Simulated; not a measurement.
# The 1T-GeF2 bilayer (AA) under a gate

Wanted: Fermi level and gate voltage of the 1T-GeF2 bilayer (AA) as it is charged.

Main program and level: unnamed code; plane-wave DFT, PBE-D3(BJ), built-in PAW.

## Step 1: The starting structure

The cell holds 6 atoms: 4 F and 2 Ge. Its edges and angles: a = 2.413 Å, b = 2.413 Å, c = 44.603 Å, α = 90.0°, β = 90.0°, γ = 120.0°. Regions: layer 1: 1T-GeF2, 3 atoms (2 F and 1 Ge); layer 2: 1T-GeF2, 3 atoms (2 F and 1 Ge). Vacuum lies along c.

As a file:

```cif
data_structure
_symmetry_space_group_name_H-M 'P 1'
_symmetry_Int_Tables_number 1
_cell_length_a 2.4130
_cell_length_b 2.4130
_cell_length_c 44.6026
_cell_angle_alpha 90.000
_cell_angle_beta 90.000
_cell_angle_gamma 120.000
_cell_volume 224.92
loop_
_atom_site_label
_atom_site_type_symbol
_atom_site_fract_x
_atom_site_fract_y
_atom_site_fract_z
_atom_site_occupancy
F1 F 0.66667 0.33333 0.42374 1
Ge2 Ge 0.00000 0.00000 0.44674 1
F3 F 0.33333 0.66667 0.46973 1
F4 F 0.66667 0.33333 0.53027 1
Ge5 Ge 0.00000 0.00000 0.55326 1
F6 F 0.33333 0.66667 0.57626 1
```

## Step 2: Relaxing the slab

The starting cell is a guess, so the in-plane lattice and the atoms are relaxed first, with the slab cut off from its images along the normal.

Contents of input.yaml:

```yaml
crystal:
  lattice:
    - [2.41304, 0.0, 0.0]
    - [-1.20652, 2.0897539403, 0.0]
    - [0.0, 0.0, 44.602641722]
  atoms:
    - { symbol: F, position: [0.6666666667, 0.3333333333, 0.4237417173] }
    - { symbol: Ge, position: [0.0, 0.0, 0.4467372259] }
    - { symbol: F, position: [0.3333333333, 0.6666666667, 0.4697327345] }
    - { symbol: F, position: [0.6666666667, 0.3333333333, 0.5302672655] }
    - { symbol: Ge, position: [0.0, 0.0, 0.5532627741] }
    - { symbol: F, position: [0.3333333333, 0.6666666667, 0.5762582827] }
  periodic: [true, true, false]
kpoints:
  mp_grid: { grid: [18, 18, 1] }
hamiltonian:
  xc: pbe
  dispersion: d3bj
scf:
  occupations: { method: fermi_dirac, width: 0.05 }
  convergence: { dr2_threshold: 1.0e-09 }
relax:
  f_tol: 0.004
  max_steps: 90
  cell: {}
output:
  write_potential: true
  write_density: true
  volumetric_format: npy
```

Started as:

```
> dft run input.yaml --threads 4 --pin off --max-ram 6144MiB --backend cpu --events-out ev --progress --plain --runs-dir out
```

Numbers of over 12 decimals in the logs are rounded to 6 here.

The program printed:

```text
Warning: relax.cell: scf.convergence.dr2_threshold = 1e-9 eV is looser than the 2.1251819373e-10 eV advised for a relaxation that steers and ends on the stress (1e-10 eV for each atom of the cell: 6, times the square of relax.cell.stress_2d_tol = 0.05 N/m over 16.8 Å (the atoms' height at the walk's start and 5 Å past either face), 2.976e-2 GPa, over a crystal's default 0.05). What an SCF threshold leaves in a stress goes as its square root, and in the free energy as the threshold itself, and one threshold admits the most on a small cell: [figures from the program's tests cut] Set scf.convergence.dr2_threshold to 2.1251819373e-10 eV or tighter. [rest of the remark cut]
Engine: dft, x86_64-unknown-linux-gnu
Pseudopotentials: kind: paw
Pseudopotential: F, paw, valence charge 7, recommended cutoff 420 eV (normal), F.paw
Pseudopotential: Ge, paw, valence charge 14, recommended cutoff 420 eV (normal), Ge.paw
Functional definition: PBE
  parameter kappa = 0.804
  parameter beta = 0.066725
  exchange = pbe_x(kappa = kappa, mu = beta*pi^2/3)
  correlation = pbe_c(beta = beta)
Crystal: 6 atoms, lattice volume = 224.916 Å³
Basis set: ecut = 420 eV, 4259 PW (Γ), exchange–correlation on 36×36×600 points (8 copies of the dense FFT grid, shifted against one another)
Bands: 34, of which v1, the nominal top of the filled ones, is band 28 counted from 1 (27 counted from 0)
Symmetry: 12 space group operations
Space group: P-3m1 (ITA 164), of the structure as read, at distance tolerance 6.1e-5 Å
k-points: 37 of 324
Non-local potential: F, projectors of the file, l = 0: 2, l = 1: 2, l = 2: 1
Non-local potential: Ge, projectors of the file, l = 0: 2, l = 1: 2, l = 2: 3, l = 3: 1
PAW form: soft (Blöchl's): semilocal exchange-correlation on the pseudo side does not see the compensation charge
PAW one-centre angular grid: F, 110 points (default); XC on 64 Gauss nodes
PAW one-centre angular grid: Ge, 590 points (default); XC on 64 Gauss nodes
Initial density: superposition of atomic densities (neutral atoms: chi_scale 0, normalization atom), corrected by the library's trained network
Initial wavefunctions: pseudopotential atomic-orbital guess
Functional: x = pbe(κ = 0.804, μ = 0.219515), c = pbe(β = 0.066725)
SCF iter   1: F=—  HF=-11793.889005 eV  |F-HF|=—  |Δ(HF+E_count)|=         —  Δρ=1.56e-2  dr2=4.61e1  ethr=1.77e-3  ⟨swp⟩=14.2  Hψ=22474  notcnv=0  defer=46
automatic band count: the SCF goes on with 40 bands, as 34 were too few: the levels above may hold too much charge
preconditioner: auto → LDOS  [metal: Δε(μ)=0.040 eV  Ē_g=25.473 eV  σ=0.050 eV  W_gap=0.20  n_scr=30 (ndim 8)  ℏωp=18.5 eV  f_vac=0.785  D(μ)=3.27/eV (n_scr^D=22)  β→1.0]
SCF iter   2: F=—  HF=-11793.845830 eV  |F-HF|=—  |Δ(HF+E_count)|=   4.32e-2  Δρ=1.61e-2  dr2=4.63e1  ethr=1.77e-3  ⟨swp⟩=5.4  Hψ=3083  notcnv=0  defer=160
SCF iter   3: F=—  HF=-11793.313294 eV  |F-HF|=—  |Δ(HF+E_count)|=   5.33e-1  Δρ=3.81e-3  dr2=1.25e0  ethr=1.77e-3  ⟨swp⟩=5.2  Hψ=3444  notcnv=0  defer=126
SCF iter   4: F=—  HF=-11793.284137 eV  |F-HF|=—  |Δ(HF+E_count)|=   2.92e-2  Δρ=1.15e-3  dr2=2.10e-1  ethr=1.77e-3  ⟨swp⟩=3.5  Hψ=2303  notcnv=0  defer=136
SCF iter   5: F=—  HF=-11793.285980 eV  |F-HF|=—  |Δ(HF+E_count)|=   1.84e-3  Δρ=4.75e-4  dr2=6.43e-3  ethr=3.75e-4  ⟨swp⟩=4.1  Hψ=2353  notcnv=0  defer=135
SCF iter   6: F=—  HF=-11793.294515 eV  |F-HF|=—  |Δ(HF+E_count)|=   8.54e-3  Δρ=1.36e-3  dr2=1.03e-1  ethr=1.15e-5  ⟨swp⟩=7.0  Hψ=4265  notcnv=0  defer=144
SCF iter   7: F=—  HF=-11793.293924 eV  |F-HF|=—  |Δ(HF+E_count)|=   5.91e-4  Δρ=2.93e-4  dr2=5.22e-3  ethr=1.15e-5  ⟨swp⟩=5.3  Hψ=2669  notcnv=0  defer=147
SCF iter   8: F=—  HF=-11793.293584 eV  |F-HF|=—  |Δ(HF+E_count)|=   3.40e-4  Δρ=1.48e-4  dr2=3.76e-3  ethr=9.33e-6  ⟨swp⟩=3.3  Hψ=2070  notcnv=0  defer=162
SCF iter   9: F=—  HF=-11793.293565 eV  |F-HF|=—  |Δ(HF+E_count)|=   1.91e-5  Δρ=1.41e-4  dr2=4.98e-3  ethr=6.71e-6  ⟨swp⟩=2.3  Hψ=1700  notcnv=0  defer=161
SCF iter  10: F=—  HF=-11793.293536 eV  |F-HF|=—  |Δ(HF+E_count)|=   2.92e-5  Δρ=1.63e-4  dr2=5.36e-3  ethr=6.71e-6  ⟨swp⟩=2.4  Hψ=1658  notcnv=0  defer=158
SCF iter  11: F=—  HF=-11793.293361 eV  |F-HF|=—  |Δ(HF+E_count)|=   1.75e-4  Δρ=2.01e-4  dr2=5.92e-3  ethr=6.71e-6  ⟨swp⟩=2.6  Hψ=1663  notcnv=0  defer=158
SCF iter  12: F=—  HF=-11793.293429 eV  |F-HF|=—  |Δ(HF+E_count)|=   6.83e-5  Δρ=1.87e-4  dr2=5.59e-3  ethr=6.71e-6  ⟨swp⟩=2.7  Hψ=1697  notcnv=0  defer=158
SCF iter  13: F=—  HF=-11793.292660 eV  |F-HF|=—  |Δ(HF+E_count)|=   7.69e-4  Δρ=2.30e-4  dr2=3.41e-3  ethr=6.71e-6  ⟨swp⟩=3.2  Hψ=1809  notcnv=0  defer=158
SCF iter  14: F=—  HF=-11793.291462 eV  |F-HF|=—  |Δ(HF+E_count)|=   1.20e-3  Δρ=3.53e-4  dr2=5.44e-3  ethr=6.10e-6  ⟨swp⟩=4.0  Hψ=2269  notcnv=0  defer=158
SCF iter  15: F=—  HF=-11793.291032 eV  |F-HF|=—  |Δ(HF+E_count)|=   4.30e-4  Δρ=4.33e-4  dr2=6.26e-3  ethr=6.10e-6  ⟨swp⟩=3.2  Hψ=1811  notcnv=0  defer=158
SCF iter  16: F=—  HF=-11793.282746 eV  |F-HF|=—  |Δ(HF+E_count)|=   8.29e-3  Δρ=8.06e-4  dr2=1.33e-3  ethr=6.10e-6  ⟨swp⟩=3.3  Hψ=1912  notcnv=0  defer=154
SCF iter  17: F=—  HF=-11793.287725 eV  |F-HF|=—  |Δ(HF+E_count)|=   4.98e-3  Δρ=4.10e-4  dr2=4.27e-4  ethr=2.38e-6  ⟨swp⟩=3.1  Hψ=1881  notcnv=0  defer=154
SCF iter  18: F=—  HF=-11793.291149 eV  |F-HF|=—  |Δ(HF+E_count)|=   3.42e-3  Δρ=1.81e-4  dr2=6.50e-4  ethr=7.63e-7  ⟨swp⟩=4.6  Hψ=3210  notcnv=0  defer=159
SCF iter  19: F=—  HF=-11793.291424 eV  |F-HF|=—  |Δ(HF+E_count)|=   2.76e-4  Δρ=1.04e-4  dr2=1.96e-4  ethr=7.63e-7  ⟨swp⟩=3.7  Hψ=2843  notcnv=0  defer=165
SCF iter  20: F=—  HF=-11793.291404 eV  |F-HF|=—  |Δ(HF+E_count)|=   2.05e-5  Δρ=1.71e-5  dr2=6.24e-6  ethr=3.51e-7  ⟨swp⟩=3.7  Hψ=2908  notcnv=0  defer=165
SCF iter  21: F=—  HF=-11793.291744 eV  |F-HF|=—  |Δ(HF+E_count)|=   3.40e-4  Δρ=9.84e-6  dr2=6.60e-7  ethr=1.11e-8  ⟨swp⟩=3.5  Hψ=3118  notcnv=0  defer=167
SCF iter  22: F=—  HF=-11793.291639 eV  |F-HF|=—  |Δ(HF+E_count)|=   1.05e-4  Δρ=2.82e-6  dr2=5.34e-8  ethr=1.18e-9  ⟨swp⟩=3.9  Hψ=3177  notcnv=0  defer=167
SCF iter  23: F=—  HF=-11793.291640 eV  |F-HF|=—  |Δ(HF+E_count)|=   9.75e-7  Δρ=1.01e-6  dr2=7.29e-9  ethr=9.54e-11  ⟨swp⟩=3.6  Hψ=2906  notcnv=0  defer=167
SCF iter  24: F=—  HF=-11793.291640 eV  |F-HF|=—  |Δ(HF+E_count)|=   9.32e-8  Δρ=3.30e-7  dr2=1.64e-9  ethr=1.30e-11  ⟨swp⟩=4.1  Hψ=3363  notcnv=0  defer=167
SCF iter  25: F=-11793.291640 eV  HF=-11793.291640 eV  |F-HF|=1.80e-9  |Δ(HF+E_count)|=   6.28e-8  Δρ=1.19e-7  dr2=7.77e-11  ethr=1.79e-12  ⟨swp⟩=13.6  Hψ=11578  notcnv=0
SCF 1 converged in 25 iterations: F = -11793.291640 eV  dr2 = 7.77e-11
[...]
iter 1 solved again at ethr=8.63e-7 eV; its pass at ethr=3.10e-3 eV (dr2=4.83e-4 eV) is discarded
SCF iter   1: F=—  HF=-11823.931152 eV  |F-HF|=—  |Δ(HF+E_count)|=         —  Δρ=1.03e-4  dr2=1.25e-6  ethr=8.63e-7  ⟨swp⟩=5.4  Hψ=12828  notcnv=0  defer=4
eigensolver tolerance schedule: the retry pair's looser diagonalisation over-reported the residual by 385.46 of it (diagonalisation noise at 0.12 of the residual, at the tolerance the schedule requests for it); recorded, not acted on — ethr = c·dr2/N_el stays at c = 1.0e-1
preconditioner: auto → Resta (q_TF=auto, 1.892 Å⁻¹)  ε∞=1.4  [insulator: Δε(μ)=2.520 eV  Ē_g=20.480 eV  σ=0.050 eV  W_gap=1.00  n_scr=26 (ndim 8)  ℏωp=12.4 eV  f_vac=0.800  D(μ)=0.00/eV (n_scr^D=0)  ε∞_Penn≈1.4  vacuum switching on, ρ_ref=3.0e-2 e/Å³]
SCF iter   2: F=—  HF=-11823.934026 eV  |F-HF|=—  |Δ(HF+E_count)|=   2.87e-3  Δρ=5.12e-5  dr2=3.34e-7  ethr=2.23e-9  ⟨swp⟩=3.3  Hψ=3647  notcnv=0  defer=2
SCF iter   3: F=—  HF=-11823.935534 eV  |F-HF|=—  |Δ(HF+E_count)|=   1.51e-3  Δρ=1.02e-5  dr2=2.49e-7  ethr=5.96e-10  ⟨swp⟩=3.4  Hψ=3154  notcnv=0  defer=2
SCF iter   4: F=—  HF=-11823.935632 eV  |F-HF|=—  |Δ(HF+E_count)|=   9.78e-5  Δρ=2.39e-6  dr2=2.35e-8  ethr=4.44e-10  ⟨swp⟩=3.2  Hψ=3079  notcnv=0  defer=10
SCF iter   5: F=—  HF=-11823.935637 eV  |F-HF|=—  |Δ(HF+E_count)|=   5.13e-6  Δρ=6.61e-7  dr2=1.10e-9  ethr=4.20e-11  ⟨swp⟩=2.3  Hψ=1957  notcnv=0  defer=12
iter 6 met the thresholds in force, and the SCF goes on: an eigenvalue changes by 3.02 meV, over its tolerance of 1.07 meV (output.eigenvalues, Limitations)
SCF iter   6: F=-11823.935638 eV  HF=-11823.935638 eV  |F-HF|=5.66e-7  |Δ(HF+E_count)|=   1.21e-6  Δρ=3.73e-7  dr2=5.04e-10  ethr=1.79e-12  ⟨swp⟩=20.5  Hψ=11580  notcnv=0
iter 7 met the thresholds in force, and the SCF goes on: an eigenvalue changes by 4.62 meV, over its tolerance of 1.01 meV (output.eigenvalues, Limitations)
SCF iter   7: F=-11823.935638 eV  HF=-11823.935638 eV  |F-HF|=3.04e-8  |Δ(HF+E_count)|=   5.35e-7  Δρ=9.03e-8  dr2=2.81e-11  ethr=1.00e-12  ⟨swp⟩=10.7  Hψ=9089  notcnv=0
Mixer restart at iter 7: flushing history
SCF iter   8: F=-11823.935638 eV  HF=-11823.935638 eV  |F-HF|=1.86e-10  |Δ(HF+E_count)|=   3.10e-8  Δρ=1.19e-7  dr2=4.41e-11  ethr=1.00e-12  ⟨swp⟩=9.8  Hψ=8395  notcnv=0
WARN: dispersion: an atom stands within reach of a switch of its C6 between two reference coordination numbers of its element: through that C6 alone, e_disp changes by 0.025 eV or more while the distances to its neighbours run over a stretch of 0.05 Å that contains this geometry (sites counted from 0 in the run's list of atoms or, in a supercell that it derives, in that cell's: here a list of 6) — site 1 (Ge): coordination number 3.273 (about 2.71 to 3.84 with every neighbour 0.05 Å farther or nearer), switch near 3.408 between the references 2.919 (weight 0.74) and 3.897 (weight 0.26), e_disp changing by some 0.03 eV; [rest of the remark cut]
SCF 34 converged in 8 iterations: F = -11823.935638 eV  dr2 = 4.41e-11
relax step  34: F+E_penalty+E_count = -11823.93563843 eV  Δ(F+E_penalty+E_count) = -1.081e-3 eV  max|allowed force component| = 1.771e-3 eV/Å  Δτ_max = 0.0000 Å  P = -0.009 N/m  Ω = 503.586 Å³  fix = [c, alpha, beta]  reactions: c -0.000 N/m  stress off target by 9.05e-3 N/m on what of the cell is left free  SCF on the basis re-selected at this cell (its energy is not comparable with the rows above)  (8 SCF iters)
basis re-selected at this cell: Δ(F+E_penalty+E_count) = -1.081e-3 eV, ΔP = +0.009 N/m vs the last step (what re-selecting the basis moved, of the pressure what is left beyond the Pulay correction that the steps carried, after the strain that the cell walked since its last selection, with what the two solves' SCF thresholds leave and, on support functions, any second-order correction that the steps lacked; it is no m [...]
WARN: The output density's exchange-correlation potential varies sharply where the density is thin. Do not read a vacuum level from v_tot or v_xc, or from such a field of the output density. On a cell that repeats whose density bears no net charge and no dipole along the vacuum's axis use v_es (v_loc + v_h of the components); under efield.dipole_correction with no amplitude use v_es + v_field, which holds any externa [...]
dispersion: the relaxed geometry stands within reach of a switch of an atom's C6, across which e_disp changes (each atom's share, over what another start of this relaxation can change, by strains that relax.cell.fix and crystal.periodic leave, which move a neighbour at the mean distance by 0.05 Å at the most, and each atom moved with its periodic images by 0.025 Å at the most, and none along a coordinate that relax.c [...]
SCF converged after 8 iterations
an eigenvalue changed by more than its tolerance at an iteration that met the thresholds in force, so the SCF went on 2 times, its first undamped step at iteration 7: the last check found none over its tolerance
Free energy (F): -11823.935638 eV
Harris-Foulkes:  -11823.935638 eV  (|F-HF|=1.86e-10)
Internal energy: -11823.935638 eV  (E = F + TS)
E sigma→0 (E₀):  -11823.935638 eV
Fermi energy:    -5.688089 eV
--- Per-component energies (eV) ---
  E_band       = -1137.944211
  E_kinetic    = 1036.155857
  E_local      = -220641.388720  (includes V_loc(G=0)·N_el)
  E_nonlocal   = 1114.310227
  E_hartree    = 109370.560745
  E_xc         = -467.589380
  E_vxc        = -533.520212  (∫ρ·V_xc dr)
  E_paw        = -4822.136937  (= ΣΔE_a)
  E_vpaw       = -854.632571  (= ΣTr[D̂ρ^β])
  E_aug_tail   = 0.009008  (compensation charges beyond the density's cutoff)
  E_ewald      = 102586.677963
  E_disp       = -0.534401  (pairwise vdW)
  E_smearing   = -0.000000  (= −TS)
  E_closure    = 0.000000  (closes the sum)
  Σ components = -11823.935638   (vs F -11823.935638, Δ=0.00e0)
--- Forces (eV/Å), atoms counted from 1 ---
  atom   1  F     -0.00000000     0.00000000     0.00177076
  atom   2  Ge    -0.00000000     0.00000000     0.00038683
  atom   3  F      0.00000000    -0.00000000    -0.00126094
  atom   4  F     -0.00000000     0.00000000     0.00126094
  atom   5  Ge    -0.00000000    -0.00000000    -0.00038683
  atom   6  F     -0.00000000    -0.00000000    -0.00177076
  max |Σ_I F_I| component: 9.54e-18 eV/Å
--- 2D stress c σ (N/m, compression-positive) ---
       -0.009045      -0.000000       0.000000
       -0.000000      -0.009045       0.000000
        0.000000       0.000000      -0.000000
  P = ½ c Tr σ = -0.0090 N/m
--- Band table (eV; the first three rows and the last of 37) ---
  k-point 0: bands = [... 24 lower, -9.8680, -9.4401, -9.0604, -8.5431, -4.4720, -3.9132, -0.6346 (-0.6346°), -0.6346 (-0.6346°), ... 8 higher]
  k-point 1: bands = [... 24 lower, -9.7841, -9.4222, -8.9707, -8.5037, -4.4173, -3.8572, -0.7694 (-0.7694°), -0.7323 (-0.7323°), ... 8 higher]
  k-point 2: bands = [... 24 lower, -9.6692, -9.3895, -8.7360, -8.3886, -4.2621, -3.6986, -1.0854 (-1.0854°), -0.9613 (-0.9613°), ... 8 higher]
  k-point 36: bands = [... 24 lower, -9.4861, -9.4861, -7.0343, -6.9915, -2.2053, -1.6447, -1.3700, -1.3700, ... 8 higher]
  ° read free of the cell's end (the report's vacuum.weakly_bound_levels)
--- Relaxed structure (29 steps of the walk, 28 accepted, 5 SCFs on fresh bases) ---
  F+E_penalty+E_count = -11823.93563843 eV   max|allowed force component| = 1.771e-3 eV/Å   (the final SCF, on the basis selected at the relaxed cell)
  cell:  # Å, volume = 503.5855 Å³
    - [3.610697, 0, 0]
    - [-1.805348, 3.126955, 0]
    - [0, 0, 44.602641722]
  atoms:
    - { symbol: F, position: [0.666667, 0.333333, 0.428980] }
    - { symbol: Ge, position: [9.11765049893559e-18, 0, 0.451180] }
    - { symbol: F, position: [0.333333, 0.666667, 0.473269] }
    - { symbol: F, position: [0.666667, 0.333333, 0.526731] }
    - { symbol: Ge, position: [-9.117650498935581e-18, 0, 0.548820] }
    - { symbol: F, position: [0.333333, 0.666667, 0.571020] }
```

It took 5.6 min on 4 threads of Intel Xeon Platinum 8488C (Sapphire Rapids), shared host; peak memory 1.3 GiB.

Relaxation path (22 of 34):

```tsv
step	energy less that of the first step (eV)	largest force component (eV/Å)	volume (Å³)
1	0.0000	21.7178	224.92
3	-24.1504	3.9817	267.86
4	-26.1934	1.4775	292.25
6	-26.6890	0.1304	309.38
7	-26.6925	0.0295	309.13
9	-26.6930	0.0007	309.02
10*	-27.8048	0.0340	309.02
12	-29.0652	0.2139	362.96
14	-29.3191	0.0281	404.63
15	-29.3349	0.0296	401.08
17	-29.3367	0.0086	400.84
18	-29.3366	0.0019	401.18
20*	-29.9353	0.0066	401.10
21	-30.2474	0.0834	429.53
23	-30.3884	0.0411	474.56
25*	-30.5727	0.0028	472.76
26	-30.6073	0.0621	487.63
28	-30.6170	0.0241	499.61
29	-30.6151	0.0153	501.98
31	-30.6154	0.0004	501.80
32*	-30.6437	0.0009	501.80
34*	-30.6440	0.0018	503.59
```

Relaxation steps marked * repeat the geometry before them on a plane-wave basis chosen anew for their cell, so energy and pressure can jump there. Other such steps can lie between the rows shown. Relaxation step 27 was tried and not accepted.

The run keeps the 12 symmetry operations that it works with, so distortions that break them were not tested.

```tsv
cell as run	before	after	change
a (Å)	2.413	3.611	+49.6 %
b (Å)	2.413	3.611	+49.6 %
```

The atoms that moved most (Å, along periodic axes as changes of fractional coordinates times the final cell, across vacuum about the mean position):

```tsv
atom	dx	dy	dz	length
F1	0.000	0.000	0.234	0.234
F6	0.000	0.000	-0.234	0.234
Ge2	0.000	0.000	0.198	0.198
Ge5	0.000	0.000	-0.198	0.198
F4	0.000	0.000	-0.158	0.158
F3	0.000	0.000	0.158	0.158
```

The relaxed structure:

```xyz
6
Lattice="3.6107 0.0000 0.0000 -1.8053 3.1270 0.0000 0.0000 0.0000 44.6026" Properties=species:S:1:pos:R:3
F     1.8053    1.0423   19.1336
Ge    0.0000    0.0000   20.1238
F     0.0000    2.0846   21.1090
F     1.8053    1.0423   23.4936
Ge    0.0000    0.0000   24.4788
F     0.0000    2.0846   25.4690
```

Numbers from this step:

| Property | Result |
| --- | --- |
| gap on the k-mesh | 2.520 eV |

The lattice constant a goes from 2.413 to 3.611 Å.

(Part 1 of 3 ends here.)

[Logs are printed without paths, hosts, clocks, repeated set-up lines and the standing remarks that a program may print on its own settings, such as how far it seeks lower states.]

[Hosts, paths, dates, database ids (printed as entryN), source tags and the programs' standing remarks are cut or masked in the printed files.]

[Maps of the electrostatic potential energy from the program leave out the sawtooth potential of an applied field or a dipole correction, so their vacuum need not be flat; planar profiles and work functions include it.]
